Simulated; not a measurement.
# Bi5.1O65.8Te29.1 (158 atoms) in the fluid state

Aim: follow Bi5.1O65.8Te29.1 (158 atoms) in the fluid state with forces from DFT, and read its local order and motion.

Calculated with an electronic-structure code; Kohn-Sham DFT, PBE+D3(BJ), PAW (set soft_2), plane waves.

## Step 1: The structure

The cell holds 158 atoms: 8 Bi, 104 O and 46 Te. Its edges and angles: a = 13.901 Å, b = 13.901 Å, c = 13.901 Å, α = 90.0°, β = 90.0°, γ = 90.0°. 158 atoms (8 Bi, 104 O, 46 Te) packed at random in a cube at 5.69 g/cm³ and pushed apart as soft spheres, cations and anions kept from their own kind; a start for melting by ab initio MD, not an equilibrated structure. The starting density is a measured one.

What the set-up can't give: Only the Γ point is sampled, in a cell whose shortest periodic width is 14 Å. The levels lack spin–orbit coupling, which is large for the heavy elements here.

## Step 2: Single point at the start

The forces at the start show how far the geometry lies from a minimum of this functional.

Input file input.yaml:

```yaml
crystal:
  lattice:
    - [13.9014, 0.0, 0.0]
    - [0.0, 13.9014, 0.0]
    - [0.0, 0.0, 13.9014]
  atoms:
    - { symbol: Bi, position: [0.76225, 0.62956, 0.62851] }
    - { symbol: Bi, position: [0.55528, 0.74173, 0.36361] }
    - { symbol: Bi, position: [0.68135, 0.102, 0.72281] }
    - { symbol: Bi, position: [0.48095, 0.60881, 0.21765] }
    - { symbol: Bi, position: [0.20022, 0.51396, 0.81437] }
    - { symbol: Bi, position: [0.34998, 0.63005, 0.90282] }
    - { symbol: Bi, position: [0.49305, 0.75484, 0.81987] }
    - { symbol: Bi, position: [0.1623, 0.10619, 0.62214] }
    - { symbol: O, position: [0.95548, 0.0956, 0.07647] }
    - { symbol: O, position: [0.80726, 0.9589, 0.74392] }
    - { symbol: O, position: [0.00161, 0.57332, 0.70397] }
    - { symbol: O, position: [0.63609, 0.64247, 0.52262] }
    - { symbol: O, position: [0.523, 0.37982, 0.27229] }
    - { symbol: O, position: [0.67441, 0.68358, 0.25694] }
    - { symbol: O, position: [0.69681, 0.98295, 0.5474] }
    - { symbol: O, position: [0.18873, 0.54771, 0.99941] }
    - { symbol: O, position: [0.88978, 0.79921, 0.90013] }
    - { symbol: O, position: [0.76961, 0.0224, 0.1684] }
    - { symbol: O, position: [0.58548, 0.00256, 0.78348] }
    - { symbol: O, position: [0.98509, 0.72464, 0.03332] }
    - { symbol: O, position: [0.14787, 0.30372, 0.4355] }
    - { symbol: O, position: [0.47069, 0.1927, 0.18162] }
    - { symbol: O, position: [0.16066, 0.03026, 0.97455] }
    - { symbol: O, position: [0.76948, 0.532, 0.06874] }
    - { symbol: O, position: [0.40094, 0.98241, 0.98018] }
    - { symbol: O, position: [0.8578, 0.84063, 0.13875] }
    - { symbol: O, position: [0.24292, 0.97429, 0.13163] }
    - { symbol: O, position: [0.02664, 0.95073, 0.04037] }
    - { symbol: O, position: [0.7712, 0.17793, 0.56282] }
    - { symbol: O, position: [0.59976, 0.0727, 0.28317] }
    - { symbol: O, position: [0.94649, 0.58549, 0.48291] }
    - { symbol: O, position: [0.77901, 0.28894, 0.7109] }
    [... 120 atom lines left out ...]
    - { symbol: Te, position: [0.67802, 0.90507, 0.32934] }
    - { symbol: Te, position: [0.13648, 0.6642, 0.33836] }
    - { symbol: Te, position: [0.2552, 0.18043, 0.00308] }
    - { symbol: Te, position: [0.62206, 0.34984, 0.17244] }
    - { symbol: Te, position: [0.20031, 0.98436, 0.37493] }
    - { symbol: Te, position: [0.89846, 0.46871, 0.39609] }
kpoints:
  mp_grid: { grid: [1, 1, 1] }
hamiltonian:
  xc: pbe
  dispersion: d3bj
scf:
  occupations: { method: fermi_dirac, width: 0.155 }
output:
  forces: true
```

The run is started by

```
> dft run input.yaml --threads 32 --pin off --max-ram 143360MiB --backend cuda --events-out ev --progress --plain --runs-dir out
```

Numbers of over 12 decimals in the logs are rounded to 6 here.

Output:

```text
band count auto-derived: 916 (N_el = 1480.0; filled up to band 740; 898 by the electrons, moments and atoms)
Engine: dft, aarch64-unknown-linux-gnu
Pseudopotentials: kind: paw
Pseudopotential: Bi, paw, valence charge 15, recommended cutoff 420 eV (normal), Bi.paw
Pseudopotential: O, paw, valence charge 6, recommended cutoff 420 eV (normal), O.paw
Pseudopotential: Te, paw, valence charge 16, recommended cutoff 420 eV (normal), Te.paw
[... 5 lines on functional and potentials left out ...]
device memory: the entry about to start is reckoned to put 7.6 GiB on a device that reports 182.5 GiB free
GPU FFT provider: cuFFT
GPU libraries: cuBLAS 13.8.1, cuFFT 12.4.0, cuSOLVER 12.3.2
GPU matrix products: emulated (plane waves: as basis.precision tells), large ones in fixed point in workspaces of 1.00 GiB
Crystal: 158 atoms, lattice volume = 2686.431 Å³
Basis set: ecut = 420 eV, 52515 PW (Γ), exchange–correlation on 192×192×192 points (8 copies of the dense FFT grid, shifted against one another)
Bands: 916, of which v1, the nominal top of the filled ones, is band 740 counted from 1 (739 counted from 0)
Symmetry: 1 space group operations
Space group: P1 (ITA 1), of the structure as read, at distance tolerance 1.4e-4 Å
k-points: 1
[... 7 lines on functional and potentials left out ...]
Initial density: superposition of atomic densities (neutral atoms: chi_scale 0, normalization atom), corrected by the library's trained network
Initial wavefunctions: pseudopotential atomic-orbital guess
GPU buffer pool allocated for 884736 grid points (all kernels)
GPU transforms: local potential and band sums: pruned to the plane-wave sphere, on 96×96×96
Functional: x = pbe(κ = 0.804, μ = 0.219515), c = pbe(β = 0.066725)
SCF iter   1: F=—  HF=-478994.465039 eV  |F-HF|=—  |Δ(HF+E_count)|=         —  Δρ=1.77e-2  dr2=1.83e1  ethr=1.77e-3  ⟨swp⟩=6.0  Hψ=3676  notcnv=0  defer=17
preconditioner: auto → LDOS  [metal: Δε(μ)=0.028 eV  Ē_g=11.503 eV  σ=0.155 eV  W_gap=0.05  n_scr=690 (ndim 8)  ℏωp=22.9 eV  f_vac=0.085  D(μ)=113.53/eV (n_scr^D=948)  β→1.0]
SCF iter   2: F=—  HF=-478993.749025 eV  |F-HF|=—  |Δ(HF+E_count)|=   7.16e-1  Δρ=6.25e-3  dr2=9.24e-1  ethr=1.24e-3  ⟨swp⟩=2.0  Hψ=1073  notcnv=0  defer=41
SCF iter   3: F=—  HF=-478993.760660 eV  |F-HF|=—  |Δ(HF+E_count)|=   1.16e-2  Δρ=2.56e-3  dr2=2.07e-1  ethr=6.24e-5  ⟨swp⟩=2.0  Hψ=1454  notcnv=0  defer=41
SCF iter   4: F=—  HF=-478993.742977 eV  |F-HF|=—  |Δ(HF+E_count)|=   1.77e-2  Δρ=8.83e-4  dr2=2.99e-2  ethr=1.40e-5  ⟨swp⟩=2.0  Hψ=1295  notcnv=0  defer=41
SCF iter   5: F=—  HF=-478993.733694 eV  |F-HF|=—  |Δ(HF+E_count)|=   9.28e-3  Δρ=3.74e-4  dr2=5.22e-3  ethr=2.02e-6  ⟨swp⟩=2.0  Hψ=944  notcnv=0  defer=41
SCF iter   6: F=—  HF=-478993.738212 eV  |F-HF|=—  |Δ(HF+E_count)|=   4.52e-3  Δρ=1.34e-4  dr2=6.53e-4  ethr=3.52e-7  ⟨swp⟩=2.0  Hψ=1271  notcnv=0  defer=41
SCF iter   7: F=—  HF=-478993.747780 eV  |F-HF|=—  |Δ(HF+E_count)|=   9.57e-3  Δρ=5.04e-5  dr2=9.17e-5  ethr=4.41e-8  ⟨swp⟩=2.0  Hψ=1611  notcnv=0  defer=24
SCF iter   8: F=—  HF=-478993.747784 eV  |F-HF|=—  |Δ(HF+E_count)|=   4.76e-6  Δρ=2.05e-5  dr2=1.42e-5  ethr=6.19e-9  ⟨swp⟩=2.0  Hψ=1605  notcnv=0  defer=24
SCF iter   9: F=—  HF=-478993.747785 eV  |F-HF|=—  |Δ(HF+E_count)|=   6.41e-7  Δρ=9.16e-6  dr2=3.02e-6  ethr=9.59e-10  ⟨swp⟩=2.0  Hψ=1607  notcnv=0  defer=24
SCF iter  10: F=-478993.747785 eV  HF=-478993.747785 eV  |F-HF|=3.76e-7  |Δ(HF+E_count)|=   3.19e-8  Δρ=3.75e-6  dr2=4.78e-7  ethr=6.76e-11  ⟨swp⟩=3.0  Hψ=2370  notcnv=0
SCF 1 converged in 10 iterations: F = -478993.747785 eV  dr2 = 4.78e-7
  greatest PAW one-centre occupation: 0.998 electrons in one spin orbital (limit 2), on the Te atom at site 121 (counted from 0), in its partial waves of l = 2
SCF converged after 10 iterations
Free energy (F): -478993.747785 eV
Harris-Foulkes:  -478993.747785 eV  (|F-HF|=3.76e-7)
Internal energy: -478984.827629 eV  (E = F + TS)
E sigma→0 (E₀):  -478989.287707 eV
Entropy (-TS):   -8.920156 eV (-56.457 meV/atom)
Fermi energy:    7.003754 eV
--- Per-component energies (eV) ---
  E_band       = -15666.794638
  E_kinetic    = 28507.325182
  E_local      = -121438.037468  (includes V_loc(G=0)·N_el)
  E_nonlocal   = -4759.155824
  E_hartree    = 60441.067060
  E_xc         = -14455.525240
  E_vxc        = -15533.976712  (∫ρ·V_xc dr)
  E_paw        = -316088.946705  (= ΣΔE_a)
  E_vpaw       = -23325.318586  (= ΣTr[D̂ρ^β])
  E_aug_tail   = 0.225514  (compensation charges beyond the density's cutoff)
  E_ewald      = -111159.111599
  E_disp       = -32.668549  (pairwise vdW)
  E_smearing   = -8.920156  (= −TS)
  E_closure    = -0.000000  (closes the sum)
  Σ components = -478993.747785   (vs F -478993.747785, Δ=0.00e0)
--- Forces (eV/Å), atoms counted from 1 ---
[... 158 lines of forces left out ...]
  max |Σ_I F_I| component: 1.80e-4 eV/Å
```

Elapsed: 2.2 s, on 1 × NVIDIA GB200 with 32 threads of Arm Neoverse V2, shared host; peak memory 1.6 GiB.

That memory is the host's; the program planned up to 7.6 GiB on the GPU. Forces of this run were stored rounded, and per-atom blocks of the log weren't kept.

Numbers from this run:

| Item | Value |
| --- | --- |
| free energy | -478993.7478 eV |
| free energy per atom | -3031.6060 eV/atom |
| SCF cycles | 10 |
| r.m.s. force component | 1.497 eV/Å |
| longest force | 6.868 eV/Å |
| Fermi energy | 7.004 eV |

The r.m.s. force component of 1.5 eV/Å sets the starting point.

Length of the force by element:

```
element  coordination  atoms  mean length of the force (eV/Å)  spread  least  most
     Bi           all      8                             3.11    1.25   1.08  5.69
      O           all    104                             1.69   0.725  0.191  3.31
     Te           all     46                             3.33    1.57  0.938  6.87
```

## Step 3: Melting at 1800 K

The random start is held at a high temperature, to make it forget its packing.

input.yaml, as its differences from that of step 2:

```diff
@@ -16 +16,8 @@
   forces: true
+md:
+  timestep: 2
+  n_steps: 260
+  ensemble: nvt_langevin
+  temperature: 1800
+  initial_velocities: maxwell_boltzmann
+  seed: 5780
```

Output:

```text
Warning: md: disabling space-group detection — thermal motion breaks the input geometry's symmetry, so no spatial operation reduces the k-mesh or symmetrises the density; time reversal is kept, so that k and −k are solved as one point where they differ and the mesh holds both, and exact exchange and, on two spinor components, a DFT+U term hold to it where the run has them: [...]
[...]
Crystal: 158 atoms, lattice volume = 2686.431 Å³
Basis set: ecut = 420 eV, 52515 PW (Γ), exchange–correlation on 192×192×192 points (8 copies of the dense FFT grid, shifted against one another)
Bands: 916, of which v1, the nominal top of the filled ones, is band 740 counted from 1 (739 counted from 0)
Symmetry: 1 space group operations
k-points: 1
[...]
SCF iter   1: F=—  HF=-478994.465030 eV  |F-HF|=—  |Δ(HF+E_count)|=         —  Δρ=1.77e-2  dr2=1.83e1  ethr=1.77e-3  ⟨swp⟩=6.0  Hψ=3676  notcnv=0  defer=17
[...]
SCF iter   2: F=—  HF=-478993.749026 eV  |F-HF|=—  |Δ(HF+E_count)|=   7.16e-1  Δρ=6.25e-3  dr2=9.24e-1  ethr=1.24e-3  ⟨swp⟩=2.0  Hψ=1073  notcnv=0  defer=41
[...]
SCF iter  12: F=-478993.747785 eV  HF=-478993.747785 eV  |F-HF|=9.14e-9  |Δ(HF+E_count)|=   7.63e-9  Δρ=5.81e-7  dr2=1.20e-8  ethr=6.76e-12  ⟨swp⟩=3.0  Hψ=2063  notcnv=0
SCF 1 converged in 12 iterations: F = -478993.747785 eV  dr2 = 1.20e-8
[...]
md step     0: t =     0.00 fs  T =  1788.6 K  F+E_penalty+E_count = -478993.74778495 eV  E_kin = 36.528876 eV  (12 SCF iters)
[... from here on, the SCF cycles and remarks between the steps are left out ...]
md step    18: t =    36.00 fs  T =  3571.0 K  F+E_penalty+E_count = -479044.64127626 eV  E_kin = 72.931437 eV  (11 SCF iters, 3 dispersion substeps)
md step    39: t =    78.00 fs  T =  2981.6 K  F+E_penalty+E_count = -479067.82849960 eV  E_kin = 60.894174 eV  (9 SCF iters, 3 dispersion substeps)
md step    60: t =   120.00 fs  T =  2634.0 K  F+E_penalty+E_count = -479079.47006494 eV  E_kin = 53.793601 eV  (13 SCF iters, 3 dispersion substeps)
md step    81: t =   162.00 fs  T =  2381.1 K  F+E_penalty+E_count = -479084.97518143 eV  E_kin = 48.630327 eV  (10 SCF iters, 3 dispersion substeps)
md step   102: t =   204.00 fs  T =  2551.4 K  F+E_penalty+E_count = -479096.94301523 eV  E_kin = 52.107313 eV  (12 SCF iters, 3 dispersion substeps)
md step   123: t =   246.00 fs  T =  2519.7 K  F+E_penalty+E_count = -479103.61149328 eV  E_kin = 51.460650 eV  (11 SCF iters, 3 dispersion substeps)
md step   144: t =   288.00 fs  T =  2313.7 K  F+E_penalty+E_count = -479107.44406779 eV  E_kin = 47.252673 eV  (13 SCF iters, 3 dispersion substeps)
md step   165: t =   330.00 fs  T =  2356.1 K  F+E_penalty+E_count = -479114.74934970 eV  E_kin = 48.118130 eV  (11 SCF iters, 3 dispersion substeps)
md step   186: t =   372.00 fs  T =  2211.1 K  F+E_penalty+E_count = -479118.09575076 eV  E_kin = 45.156897 eV  (12 SCF iters, 3 dispersion substeps)
md step   207: t =   414.00 fs  T =  1911.9 K  F+E_penalty+E_count = -479121.56807038 eV  E_kin = 39.047202 eV  (13 SCF iters, 3 dispersion substeps)
md step   210: t =   420.00 fs  T =  1875.8 K  F+E_penalty+E_count = -479120.85907547 eV  E_kin = 38.308890 eV  (16 SCF iters, 3 dispersion substeps)
md step   213: t =   426.00 fs  T =  1879.3 K  F+E_penalty+E_count = -479120.92163068 eV  E_kin = 38.380595 eV  (12 SCF iters, 3 dispersion substeps)
md step   216: t =   432.00 fs  T =  1990.1 K  F+E_penalty+E_count = -479122.45953839 eV  E_kin = 40.643578 eV  (14 SCF iters, 3 dispersion substeps)
md step   219: t =   438.00 fs  T =  2093.9 K  F+E_penalty+E_count = -479123.95973211 eV  E_kin = 42.764389 eV  (12 SCF iters, 3 dispersion substeps)
md step   222: t =   444.00 fs  T =  1971.6 K  F+E_penalty+E_count = -479123.94805491 eV  E_kin = 40.265135 eV  (13 SCF iters, 3 dispersion substeps)
md step   225: t =   450.00 fs  T =  2027.2 K  F+E_penalty+E_count = -479125.06174634 eV  E_kin = 41.401499 eV  (11 SCF iters, 3 dispersion substeps)
md step   228: t =   456.00 fs  T =  2024.1 K  F+E_penalty+E_count = -479125.09588620 eV  E_kin = 41.337395 eV  (13 SCF iters, 3 dispersion substeps)
md step   231: t =   462.00 fs  T =  2008.2 K  F+E_penalty+E_count = -479125.50726774 eV  E_kin = 41.014294 eV  (12 SCF iters, 3 dispersion substeps)
md step   234: t =   468.00 fs  T =  1947.7 K  F+E_penalty+E_count = -479125.80025185 eV  E_kin = 39.777144 eV  (11 SCF iters, 3 dispersion substeps)
md step   237: t =   474.00 fs  T =  2014.4 K  F+E_penalty+E_count = -479125.96341622 eV  E_kin = 41.140992 eV  (11 SCF iters, 3 dispersion substeps)
md step   240: t =   480.00 fs  T =  2008.2 K  F+E_penalty+E_count = -479126.15745986 eV  E_kin = 41.014533 eV  (15 SCF iters, 3 dispersion substeps)
md step   243: t =   486.00 fs  T =  1952.8 K  F+E_penalty+E_count = -479125.50780321 eV  E_kin = 39.883150 eV  (11 SCF iters, 3 dispersion substeps)
md step   246: t =   492.00 fs  T =  1954.1 K  F+E_penalty+E_count = -479124.67104579 eV  E_kin = 39.908671 eV  (11 SCF iters, 3 dispersion substeps)
md step   249: t =   498.00 fs  T =  1893.5 K  F+E_penalty+E_count = -479123.29629377 eV  E_kin = 38.670094 eV  (11 SCF iters, 3 dispersion substeps)
md step   252: t =   504.00 fs  T =  1855.2 K  F+E_penalty+E_count = -479124.28139874 eV  E_kin = 37.888042 eV  (11 SCF iters, 3 dispersion substeps)
md step   255: t =   510.00 fs  T =  1904.2 K  F+E_penalty+E_count = -479126.37414089 eV  E_kin = 38.889293 eV  (11 SCF iters, 3 dispersion substeps)
md step   258: t =   516.00 fs  T =  1877.6 K  F+E_penalty+E_count = -479127.43068672 eV  E_kin = 38.346299 eV  (11 SCF iters)
md step   259: t =   518.00 fs  T =  1849.7 K  F+E_penalty+E_count = -479127.18366095 eV  E_kin = 37.775580 eV  (11 SCF iters)
md step   260: t =   520.00 fs  T =  1804.2 K  F+E_penalty+E_count = -479126.60429632 eV  E_kin = 36.847425 eV  (14 SCF iters)
SCF converged after 14 iterations
Free energy (F): -479126.604296 eV
[...]
Internal energy: -479125.161649 eV  (E = F + TS)
E sigma→0 (E₀):  -479125.882972 eV
Entropy (-TS):   -1.442648 eV (-9.131 meV/atom)
Fermi energy:    7.641573 eV
[...]
--- Forces (eV/Å), atoms counted from 1 ---
[... 158 lines of forces left out ...]
  max |Σ_I F_I| component: 2.49e-5 eV/Å
--- MD trajectory: 260 steps, t = 0.0 → 520.0 fs ---
  final state: T = 1804.2 K   F+E_penalty+E_count = -479126.60429632 eV   E_kin = 36.847425 eV
```

Elapsed: 4 min, on 1 × NVIDIA GB200 with 32 threads; peak memory 1.7 GiB.

That memory is the host's.

The program notes that it switched symmetry off.

The trajectory, sampled:

```csv
time (fs),T (K),potential (meV/atom)
0.0,1789,0.0
36.0,3571,-322.1
72.0,3183,-466.1
108.0,2860,-531.7
138.0,2853,-589.9
174.0,2436,-596.3
210.0,2416,-643.1
246.0,2520,-695.3
270.0,2385,-697.9
306.0,2254,-713.6
342.0,2231,-773.8
378.0,2226,-801.7
414.0,1912,-809.0
450.0,2027,-831.1
486.0,1953,-833.9
520.0,1804,-840.9
```

Mean square displacement from the first frame to the last: Bi 1.8 Å², O 4.5 Å², Te 1.8 Å².

The mean square displacement by time lag:

```csv
time lag (fs),Bi (Å²),O (Å²),Te (Å²)
2,1.3e-4,0.00142,2.1e-4
12,0.00454,0.0472,0.00722
22,0.0148,0.137,0.0231
34,0.0338,0.262,0.0515
54,0.0789,0.462,0.115
66,0.112,0.577,0.159
76,0.143,0.668,0.198
88,0.182,0.770,0.245
98,0.216,0.850,0.285
108,0.252,0.931,0.324
120,0.296,1.03,0.372
140,0.374,1.20,0.452
152,0.422,1.31,0.501
162,0.462,1.40,0.541
174,0.512,1.51,0.589
184,0.555,1.61,0.629
194,0.599,1.70,0.669
206,0.654,1.80,0.717
226,0.749,1.96,0.797
238,0.807,2.06,0.843
248,0.855,2.13,0.881
260,0.912,2.22,0.924
```

Over the second half of 520 fs the temperature averages 2115 K, falling from about 2311 to 1929 K (means over the first and last quarter of that half). From first frame to last O has the largest mean square displacement, 4.5 Å² at the end; the farthest move is 5.09 Å. By the end of the lags followed (0.26 ps), the least mobile element has a mean square displacement of 0.91 Å², too little over such short lags to show that the memory of the start is lost. The mean temperature of 2115 K lies well off the 1800 K of the input, so the thermostat hasn't yet brought the run to equilibrium. The run spans 0.52 ps, too short for its means to be equilibrium values.

[end of part 1 of 2]

[Logs are printed without paths, hosts, clocks, repeated set-up lines and the standing remarks that a program may print on its own settings, such as how far it seeks lower states.]

[Hosts, paths, dates, database ids (printed as entryN), source tags and the programs' standing remarks are cut or masked in the printed files.]
